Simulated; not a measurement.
# A breaking trace: apex to apex contact, between Cu (111) faces with pyramids, part 5 of 6

Aim: conductance and force as the electrodes are drawn apart.

DFT PBE, plane waves, PAW; relaxation of a junction, electrodes held but for their tips (the session's first sound run).

So far, conductance of the junction (G₀): step 3 (transmission between the leads, displacement -1 Å) 1.01; step 5 (displacement -0.7 Å) 1.00; step 7 (displacement -0.4 Å) 1.00; step 9 (displacement -0.1 Å) 0.986.

## 10. Relaxing the junction, displacement 0.3 Å

This step: DFT PBE, plane waves, PAW; relaxation of a junction, electrodes held but for their tips.

The electrodes are moved to a displacement of 0.3 Å, starting from the last relaxed geometry, with the added length put in thirds behind each tip atom and into one gap between the tips; the free atoms then relax.

The cell differs from the one that the last finished run ended in (c 20.779 → 21.179 Å).

The input, input.yaml:

```yaml
crystal:
  lattice:
    - [7.7003928471, 0.0, 0.0]
    - [3.8501964236, 6.6687358247, 0.0]
    - [0.0, 0.0, 21.1787417418]
  atoms:
    - { symbol: Cu, position: [0.722222222, 0.722222222, 0.0] }
    - { symbol: Cu, position: [0.722222222, 0.055555556, 0.0] }
    - { symbol: Cu, position: [0.722222222, 0.388888889, 0.0] }
    - { symbol: Cu, position: [0.055555556, 0.722222222, 0.0] }
    - { symbol: Cu, position: [0.055555556, 0.055555556, 0.0] }
    - { symbol: Cu, position: [0.055555556, 0.388888889, 0.0] }
    - { symbol: Cu, position: [0.388888889, 0.722222222, 0.0] }
    - { symbol: Cu, position: [0.388888889, 0.055555556, 0.0] }
    - { symbol: Cu, position: [0.388888889, 0.388888889, 0.0] }
    - { symbol: Cu, position: [0.833333333, 0.833333333, 0.098956846] }
    - { symbol: Cu, position: [0.833333333, 0.166666667, 0.098956846] }
    - { symbol: Cu, position: [0.833333333, 0.5, 0.098956846] }
    - { symbol: Cu, position: [0.166666667, 0.833333333, 0.098956846] }
    - { symbol: Cu, position: [0.166666667, 0.166666667, 0.098956846] }
    - { symbol: Cu, position: [0.166666667, 0.5, 0.098956846] }
    - { symbol: Cu, position: [0.5, 0.833333333, 0.098956846] }
    - { symbol: Cu, position: [0.5, 0.166666667, 0.098956846] }
    - { symbol: Cu, position: [0.5, 0.5, 0.098956846] }
    - { symbol: Cu, position: [0.944444444, 0.944444444, 0.197913691] }
    - { symbol: Cu, position: [0.944444444, 0.277777778, 0.197913691] }
    - { symbol: Cu, position: [0.944444444, 0.611111111, 0.197913691] }
    - { symbol: Cu, position: [0.277777778, 0.944444444, 0.197913691] }
    - { symbol: Cu, position: [0.277777778, 0.277777778, 0.197913691] }
    - { symbol: Cu, position: [0.277777778, 0.611111111, 0.197913691] }
    - { symbol: Cu, position: [0.611111111, 0.944444444, 0.197913691] }
    - { symbol: Cu, position: [0.611111111, 0.277777778, 0.197913691] }
    - { symbol: Cu, position: [0.611111111, 0.611111111, 0.197913691] }
    - { symbol: Cu, position: [0.391879317, 0.391879317, 0.29122812] }
    - { symbol: Cu, position: [0.716241365, 0.391879317, 0.29122812] }
    - { symbol: Cu, position: [0.391879317, 0.716241365, 0.29122812] }
    - { symbol: Cu, position: [0.5, 0.5, 0.390835795] }
    - { symbol: Cu, position: [0.5, 0.5, 0.51020736] }
    - { symbol: Cu, position: [0.608120683, 0.608120683, 0.609815035] }
    - { symbol: Cu, position: [0.283758635, 0.608120683, 0.609815035] }
    - { symbol: Cu, position: [0.608120683, 0.283758635, 0.609815035] }
    - { symbol: Cu, position: [0.388888889, 0.388888889, 0.703129464] }
    - { symbol: Cu, position: [0.388888889, 0.722222222, 0.703129464] }
    - { symbol: Cu, position: [0.388888889, 0.055555556, 0.703129464] }
    - { symbol: Cu, position: [0.722222222, 0.388888889, 0.703129464] }
    - { symbol: Cu, position: [0.722222222, 0.722222222, 0.703129464] }
    - { symbol: Cu, position: [0.722222222, 0.055555556, 0.703129464] }
    - { symbol: Cu, position: [0.055555556, 0.388888889, 0.703129464] }
    - { symbol: Cu, position: [0.055555556, 0.722222222, 0.703129464] }
    - { symbol: Cu, position: [0.055555556, 0.055555556, 0.703129464] }
    - { symbol: Cu, position: [0.5, 0.5, 0.802086309] }
    - { symbol: Cu, position: [0.5, 0.833333333, 0.802086309] }
    - { symbol: Cu, position: [0.5, 0.166666667, 0.802086309] }
    - { symbol: Cu, position: [0.833333333, 0.5, 0.802086309] }
    - { symbol: Cu, position: [0.833333333, 0.833333333, 0.802086309] }
    - { symbol: Cu, position: [0.833333333, 0.166666667, 0.802086309] }
    - { symbol: Cu, position: [0.166666667, 0.5, 0.802086309] }
    - { symbol: Cu, position: [0.166666667, 0.833333333, 0.802086309] }
    - { symbol: Cu, position: [0.166666667, 0.166666667, 0.802086309] }
    - { symbol: Cu, position: [0.611111111, 0.611111111, 0.901043155] }
    - { symbol: Cu, position: [0.611111111, 0.944444444, 0.901043155] }
    - { symbol: Cu, position: [0.611111111, 0.277777778, 0.901043155] }
    - { symbol: Cu, position: [0.944444444, 0.611111111, 0.901043155] }
    - { symbol: Cu, position: [0.944444444, 0.944444444, 0.901043155] }
    - { symbol: Cu, position: [0.944444444, 0.277777778, 0.901043155] }
    - { symbol: Cu, position: [0.277777778, 0.611111111, 0.901043155] }
    - { symbol: Cu, position: [0.277777778, 0.944444444, 0.901043155] }
    - { symbol: Cu, position: [0.277777778, 0.277777778, 0.901043155] }
kpoints:
  mp_grid: { grid: [2, 2, 1] }
scf:
  occupations: { method: fermi_dirac, width: 0.1 }
hamiltonian:
  xc: pbe
relax:
  constraints:
    - { sites: [0, 1, 2, 3, 4, 5, 6, 7, 8, 9, 10, 11, 12, 13, 14, 15, 16, 17, 18, 19, 20, 21, 22, 23, 24, 25, 26, 35, 36, 37, 38, 39, 40, 41, 42, 43, 44, 45, 46, 47, 48, 49, 50, 51, 52, 53, 54, 55, 56, 57, 58, 59, 60, 61] }
  f_tol: 0.06
  max_steps: 35
basis:
  ecutwfc: "350 eV"
```

Command:

```console
$ dft run input.yaml --threads 8 --pin off --max-ram 20480MiB --backend cpu --events-out ev --progress --plain --runs-dir out
```

Numbers of over 12 decimals in the logs are rounded to 6 here.

The log of the run:

```text
[...]
Crystal: 62 atoms, lattice volume = 1087.568 Å³
Basis set: ecut = 350 eV, 16223 PW (Γ), exchange–correlation on 96×96×270 points (8 copies of the dense FFT grid, shifted against one another)
Bands: 707, of which v1, the nominal top of the filled ones, is band 589 counted from 1 (588 counted from 0)
Symmetry: 12 space group operations
[...]
k-points: 2 of 4
[...]
- { symbol: Cu, position: [0.055556, 0.055556, 0.0] }
    - { symbol: Cu, position: [0.055556, 0.388889, 0.0] }
    - { symbol: Cu, position: [0.388889, 0.722222, 0.0] }
    - { symbol: Cu, position: [0.388889, 0.055556, 0.0] }
[...]
- { symbol: Cu, position: [0.944444444, 0.277778, 0.901043155] }
    - { symbol: Cu, position: [0.277777778, 0.611111111, 0.901043155] }
    - { symbol: Cu, position: [0.277778, 0.944444444, 0.901043155] }
    - { symbol: Cu, position: [0.277778, 0.277777778, 0.901043155] }
[key lines of the parts left out:]
SCF converged after 9 iterations
Free energy (F): -410745.572481 eV
Fermi energy:    9.851164 eV
```

Elapsed: 49 s, on 8 threads of Intel Xeon at 2.70GHz, shared host; peak memory 4.7 GiB.

The largest force component on a free atom ends at 0.011 eV/Å, under the limit of 0.06. 

## 11. Transmission, displacement 0.3 Å

This step: DFT PBE, plane waves, PAW; transmission of a junction between electrodes.

The transmission is computed for this geometry in the same way.

The input, input.yaml:

```yaml
crystal:
  lattice:
    - [7.7003928471, 0.0, 0.0]
    - [3.8501964236, 6.6687358247, 0.0]
    - [0.0, 0.0, 21.1787417418]
  atoms:
    - { symbol: Cu, position: [0.722222222, 0.722222222, 0.0] }
    - { symbol: Cu, position: [0.722222222, 0.055555556, 0.0] }
    - { symbol: Cu, position: [0.722222222, 0.388888889, 0.0] }
    - { symbol: Cu, position: [0.055555556, 0.722222222, 0.0] }
    - { symbol: Cu, position: [0.0555555557, 0.0555555557, 0.0] }
    - { symbol: Cu, position: [0.0555555557, 0.3888888887, 0.0] }
    - { symbol: Cu, position: [0.388888889, 0.722222222, 0.0] }
    - { symbol: Cu, position: [0.3888888887, 0.0555555557, 0.0] }
    - { symbol: Cu, position: [0.388888889, 0.388888889, 0.0] }
    - { symbol: Cu, position: [0.8333333333, 0.8333333333, 0.098956846] }
    - { symbol: Cu, position: [0.833333333, 0.166666667, 0.098956846] }
    - { symbol: Cu, position: [0.833333333, 0.5, 0.098956846] }
    - { symbol: Cu, position: [0.166666667, 0.833333333, 0.098956846] }
    - { symbol: Cu, position: [0.1666666667, 0.1666666667, 0.098956846] }
    - { symbol: Cu, position: [0.166666667, 0.5, 0.098956846] }
    - { symbol: Cu, position: [0.5, 0.833333333, 0.098956846] }
    - { symbol: Cu, position: [0.5, 0.166666667, 0.098956846] }
    - { symbol: Cu, position: [0.5, 0.5, 0.098956846] }
    - { symbol: Cu, position: [0.9444444443, 0.9444444443, 0.197913691] }
    - { symbol: Cu, position: [0.944444444, 0.277777778, 0.197913691] }
    - { symbol: Cu, position: [0.9444444443, 0.6111111113, 0.197913691] }
    - { symbol: Cu, position: [0.277777778, 0.944444444, 0.197913691] }
    - { symbol: Cu, position: [0.277777778, 0.277777778, 0.197913691] }
    - { symbol: Cu, position: [0.277777778, 0.611111111, 0.197913691] }
    - { symbol: Cu, position: [0.6111111113, 0.9444444443, 0.197913691] }
    - { symbol: Cu, position: [0.611111111, 0.277777778, 0.197913691] }
    - { symbol: Cu, position: [0.611111111, 0.611111111, 0.197913691] }
    - { symbol: Cu, position: [0.3929733227, 0.3929733227, 0.2925685534] }
    - { symbol: Cu, position: [0.7140533547, 0.3929733227, 0.2925685534] }
    - { symbol: Cu, position: [0.3929733227, 0.7140533547, 0.2925685534] }
    - { symbol: Cu, position: [0.5, 0.5, 0.3899446276] }
    - { symbol: Cu, position: [0.5, 0.5, 0.5110985274] }
    - { symbol: Cu, position: [0.6070266773, 0.6070266773, 0.6084746016] }
    - { symbol: Cu, position: [0.2859466453, 0.6070266773, 0.6084746016] }
    - { symbol: Cu, position: [0.6070266773, 0.2859466453, 0.6084746016] }
    - { symbol: Cu, position: [0.388888889, 0.388888889, 0.703129464] }
    - { symbol: Cu, position: [0.388888889, 0.722222222, 0.703129464] }
    - { symbol: Cu, position: [0.3888888887, 0.0555555557, 0.703129464] }
    - { symbol: Cu, position: [0.722222222, 0.388888889, 0.703129464] }
    - { symbol: Cu, position: [0.722222222, 0.722222222, 0.703129464] }
    - { symbol: Cu, position: [0.722222222, 0.055555556, 0.703129464] }
    - { symbol: Cu, position: [0.0555555557, 0.3888888887, 0.703129464] }
    - { symbol: Cu, position: [0.055555556, 0.722222222, 0.703129464] }
    - { symbol: Cu, position: [0.0555555557, 0.0555555557, 0.703129464] }
    - { symbol: Cu, position: [0.5, 0.5, 0.802086309] }
    - { symbol: Cu, position: [0.5, 0.833333333, 0.802086309] }
    - { symbol: Cu, position: [0.5, 0.166666667, 0.802086309] }
    - { symbol: Cu, position: [0.833333333, 0.5, 0.802086309] }
    - { symbol: Cu, position: [0.8333333333, 0.8333333333, 0.802086309] }
    - { symbol: Cu, position: [0.833333333, 0.166666667, 0.802086309] }
    - { symbol: Cu, position: [0.166666667, 0.5, 0.802086309] }
    - { symbol: Cu, position: [0.166666667, 0.833333333, 0.802086309] }
    - { symbol: Cu, position: [0.1666666667, 0.1666666667, 0.802086309] }
    - { symbol: Cu, position: [0.611111111, 0.611111111, 0.901043155] }
    - { symbol: Cu, position: [0.6111111113, 0.9444444443, 0.901043155] }
    - { symbol: Cu, position: [0.611111111, 0.277777778, 0.901043155] }
    - { symbol: Cu, position: [0.9444444443, 0.6111111113, 0.901043155] }
    - { symbol: Cu, position: [0.9444444443, 0.9444444443, 0.901043155] }
    - { symbol: Cu, position: [0.944444444, 0.277777778, 0.901043155] }
    - { symbol: Cu, position: [0.277777778, 0.611111111, 0.901043155] }
    - { symbol: Cu, position: [0.277777778, 0.944444444, 0.901043155] }
    - { symbol: Cu, position: [0.277777778, 0.277777778, 0.901043155] }
kpoints:
  mp_grid: { grid: [4, 4, 1] }
scf:
  occupations: { method: fermi_dirac, width: 0.1 }
hamiltonian:
  xc: pbe
output:
  transmission:
    leads: [[53, 0]]
    e_range: [-0.28, 0.28]
    de: 0.035
    kmesh: [4, 4]
  write_potential: true
  write_density: true
  volumetric_format: npy
```

The log of the run:

```text
[...]
Crystal: 62 atoms, lattice volume = 1087.568 Å³
Basis set: ecut = 420 eV, 21257 PW (Γ)
Bands: 707, of which v1, the nominal top of the filled ones, is band 589 counted from 1 (588 counted from 0)
Symmetry: 12 space group operations
[...]
k-points: 4 of 16
[...]
--- Transmission ---
  basis      : 451 plane waves across, 27 finite elements along
  points     : 4, standing for a mesh of 4 x 4
[...]
filled         : 21.0 meV over the level at which it is neutral
    channels       : 7.312500e0 a spin
[...]
junction   : crystal 0 to crystal 0, -0.35 to 18.73 Å
    transmission   : 9.475945e-1 a spin
[...]
resistance     : 6.2940e-3 Ω µm² beyond half of each lead's own
[key lines of the parts left out:]
SCF converged after 11 iterations
Free energy (F): -410747.826661 eV
Fermi energy:    9.817893 eV
```

Elapsed: 9.7 min, on 8 threads; peak memory 12 GiB.

The transmission, one spin by energy, zero at the Fermi level:

| energy (eV) | transmission, one spin |
| --- | --- |
| -0.280 | 0.946 |
| -0.245 | 0.935 |
| -0.210 | 0.917 |
| -0.175 | 0.884 |
| -0.140 | 0.795 |
| -0.105 | 0.796 |
| -0.070 | 0.966 |
| -0.035 | 0.972 |
| 0.000 | 0.948 |
| 0.035 | 0.889 |
| 0.070 | 0.868 |
| 0.105 | 0.854 |
| 0.140 | 0.847 |
| 0.175 | 0.843 |
| 0.210 | 0.842 |
| 0.245 | 0.843 |
| 0.280 | 0.850 |

The conductance is 0.920 G₀. The conductance is 0.93 times that of the last run that gave one. The lead's Hamiltonian steps by 27.6 meV, which the program calls too much for a lead. The largest term of the program's error estimate is 17 %, from the steps of its leads' Hamiltonians or their offsets.

## 12. Relaxation of the scattering region, displacement 0.7 Å

This step: DFT PBE, plane waves, PAW; relaxation of a junction, electrodes held but for their tips.

The electrodes are moved to a displacement of 0.7 Å, starting from the last relaxed geometry, with the added length put in thirds behind each tip atom and into one gap between the tips; the free atoms then relax.

The cell differs from the one that the last finished run ended in (c 21.179 → 21.579 Å).

The input, input.yaml:

```yaml
crystal:
  lattice:
    - [7.7003928471, 0.0, 0.0]
    - [3.8501964236, 6.6687358247, 0.0]
    - [0.0, 0.0, 21.5787417418]
  atoms:
    - { symbol: Cu, position: [0.722222222, 0.722222222, 0.0] }
    - { symbol: Cu, position: [0.722222222, 0.055555556, 0.0] }
    - { symbol: Cu, position: [0.722222222, 0.388888889, 0.0] }
    - { symbol: Cu, position: [0.055555556, 0.722222222, 0.0] }
    - { symbol: Cu, position: [0.055555556, 0.055555556, 0.0] }
    - { symbol: Cu, position: [0.055555556, 0.388888889, 0.0] }
    - { symbol: Cu, position: [0.388888889, 0.722222222, 0.0] }
    - { symbol: Cu, position: [0.388888889, 0.055555556, 0.0] }
    - { symbol: Cu, position: [0.388888889, 0.388888889, 0.0] }
    - { symbol: Cu, position: [0.833333333, 0.833333333, 0.097122506] }
    - { symbol: Cu, position: [0.833333333, 0.166666667, 0.097122506] }
    - { symbol: Cu, position: [0.833333333, 0.5, 0.097122506] }
    - { symbol: Cu, position: [0.166666667, 0.833333333, 0.097122506] }
    - { symbol: Cu, position: [0.166666667, 0.166666667, 0.097122506] }
    - { symbol: Cu, position: [0.166666667, 0.5, 0.097122506] }
    - { symbol: Cu, position: [0.5, 0.833333333, 0.097122506] }
    - { symbol: Cu, position: [0.5, 0.166666667, 0.097122506] }
    - { symbol: Cu, position: [0.5, 0.5, 0.097122506] }
    - { symbol: Cu, position: [0.944444444, 0.944444444, 0.194245012] }
    - { symbol: Cu, position: [0.944444444, 0.277777778, 0.194245012] }
    - { symbol: Cu, position: [0.944444444, 0.611111111, 0.194245012] }
    - { symbol: Cu, position: [0.277777778, 0.944444444, 0.194245012] }
    - { symbol: Cu, position: [0.277777778, 0.277777778, 0.194245012] }
    - { symbol: Cu, position: [0.277777778, 0.611111111, 0.194245012] }
    - { symbol: Cu, position: [0.611111111, 0.944444444, 0.194245012] }
    - { symbol: Cu, position: [0.611111111, 0.277777778, 0.194245012] }
    - { symbol: Cu, position: [0.611111111, 0.611111111, 0.194245012] }
    - { symbol: Cu, position: [0.392973323, 0.392973323, 0.28714528] }
    - { symbol: Cu, position: [0.714053355, 0.392973323, 0.28714528] }
    - { symbol: Cu, position: [0.392973323, 0.714053355, 0.28714528] }
    - { symbol: Cu, position: [0.5, 0.5, 0.388895238] }
    - { symbol: Cu, position: [0.5, 0.5, 0.513982257] }
    - { symbol: Cu, position: [0.607026677, 0.607026677, 0.615732215] }
    - { symbol: Cu, position: [0.285946645, 0.607026677, 0.615732215] }
    - { symbol: Cu, position: [0.607026677, 0.285946645, 0.615732215] }
    - { symbol: Cu, position: [0.388888889, 0.388888889, 0.708632482] }
    - { symbol: Cu, position: [0.388888889, 0.722222222, 0.708632482] }
    - { symbol: Cu, position: [0.388888889, 0.055555556, 0.708632482] }
    - { symbol: Cu, position: [0.722222222, 0.388888889, 0.708632482] }
    - { symbol: Cu, position: [0.722222222, 0.722222222, 0.708632482] }
    - { symbol: Cu, position: [0.722222222, 0.055555556, 0.708632482] }
    - { symbol: Cu, position: [0.055555556, 0.388888889, 0.708632482] }
    - { symbol: Cu, position: [0.055555556, 0.722222222, 0.708632482] }
    - { symbol: Cu, position: [0.055555556, 0.055555556, 0.708632482] }
    - { symbol: Cu, position: [0.5, 0.5, 0.805754988] }
    - { symbol: Cu, position: [0.5, 0.833333333, 0.805754988] }
    - { symbol: Cu, position: [0.5, 0.166666667, 0.805754988] }
    - { symbol: Cu, position: [0.833333333, 0.5, 0.805754988] }
    - { symbol: Cu, position: [0.833333333, 0.833333333, 0.805754988] }
    - { symbol: Cu, position: [0.833333333, 0.166666667, 0.805754988] }
    - { symbol: Cu, position: [0.166666667, 0.5, 0.805754988] }
    - { symbol: Cu, position: [0.166666667, 0.833333333, 0.805754988] }
    - { symbol: Cu, position: [0.166666667, 0.166666667, 0.805754988] }
    - { symbol: Cu, position: [0.611111111, 0.611111111, 0.902877494] }
    - { symbol: Cu, position: [0.611111111, 0.944444444, 0.902877494] }
    - { symbol: Cu, position: [0.611111111, 0.277777778, 0.902877494] }
    - { symbol: Cu, position: [0.944444444, 0.611111111, 0.902877494] }
    - { symbol: Cu, position: [0.944444444, 0.944444444, 0.902877494] }
    - { symbol: Cu, position: [0.944444444, 0.277777778, 0.902877494] }
    - { symbol: Cu, position: [0.277777778, 0.611111111, 0.902877494] }
    - { symbol: Cu, position: [0.277777778, 0.944444444, 0.902877494] }
    - { symbol: Cu, position: [0.277777778, 0.277777778, 0.902877494] }
kpoints:
  mp_grid: { grid: [2, 2, 1] }
scf:
  occupations: { method: fermi_dirac, width: 0.1 }
hamiltonian:
  xc: pbe
relax:
  constraints:
    - { sites: [0, 1, 2, 3, 4, 5, 6, 7, 8, 9, 10, 11, 12, 13, 14, 15, 16, 17, 18, 19, 20, 21, 22, 23, 24, 25, 26, 35, 36, 37, 38, 39, 40, 41, 42, 43, 44, 45, 46, 47, 48, 49, 50, 51, 52, 53, 54, 55, 56, 57, 58, 59, 60, 61] }
  f_tol: 0.06
  max_steps: 35
basis:
  ecutwfc: "350 eV"
```

The log of the run:

```text
[...]
Crystal: 62 atoms, lattice volume = 1108.109 Å³
Basis set: ecut = 350 eV, 16523 PW (Γ), exchange–correlation on 96×96×270 points (8 copies of the dense FFT grid, shifted against one another)
Bands: 707, of which v1, the nominal top of the filled ones, is band 589 counted from 1 (588 counted from 0)
Symmetry: 12 space group operations
[...]
k-points: 2 of 4
[...]
- { symbol: Cu, position: [0.055556, 0.388889, 6.451614377142859e-11] }
    - { symbol: Cu, position: [0.388889, 0.722222, 6.451614377142859e-11] }
    - { symbol: Cu, position: [0.388889, 0.055556, 6.451614377142859e-11] }
[...]
- { symbol: Cu, position: [0.944444, 0.277778, 0.902877] }
    - { symbol: Cu, position: [0.277778, 0.611111111, 0.902877] }
    - { symbol: Cu, position: [0.277778, 0.944444444, 0.902877] }
    - { symbol: Cu, position: [0.277777778, 0.277777778, 0.902877] }
[key lines of the parts left out:]
SCF converged after 5 iterations
Free energy (F): -410745.292267 eV
Fermi energy:    9.596986 eV
```

The job ended after 63 s (8 threads; peak memory 4.7 GiB; 7.1 min of CPU time).

The largest force component on a free atom ends at 0.031 eV/Å, under the limit of 0.06. 

## 13. The series together

Times are for 8 threads of Intel Xeon at 2.70GHz, shared host. The series side by side:

| no. | displacement (Å) | energy at zero smearing less the lowest (eV) | time | memory (GiB) |
| --- | --- | --- | --- | --- |
| 1 | -1 | 0.4663 | 69 s | 4.7 |
| 2 | -0.7 | 0.1645 | 53 s | 4.7 |
| 3 | -0.4 | 0.02679 | 64 s | 4.7 |
| 4 | -0.1 | 0 | 53 s | 4.6 |
| 5 | 0.3 | 0.2145 | 49 s | 4.7 |
| 6 | 0.7 | 0.5020 | 63 s | 4.7 |

(Part 5 of 6 ends here.)

[Logs are printed without paths, hosts, clocks, repeated set-up lines and the standing remarks that a program may print on its own settings, such as how far it seeks lower states.]

[Hosts, paths, dates, database ids (printed as entryN), source tags and the programs' standing remarks are cut or masked in the printed files.]
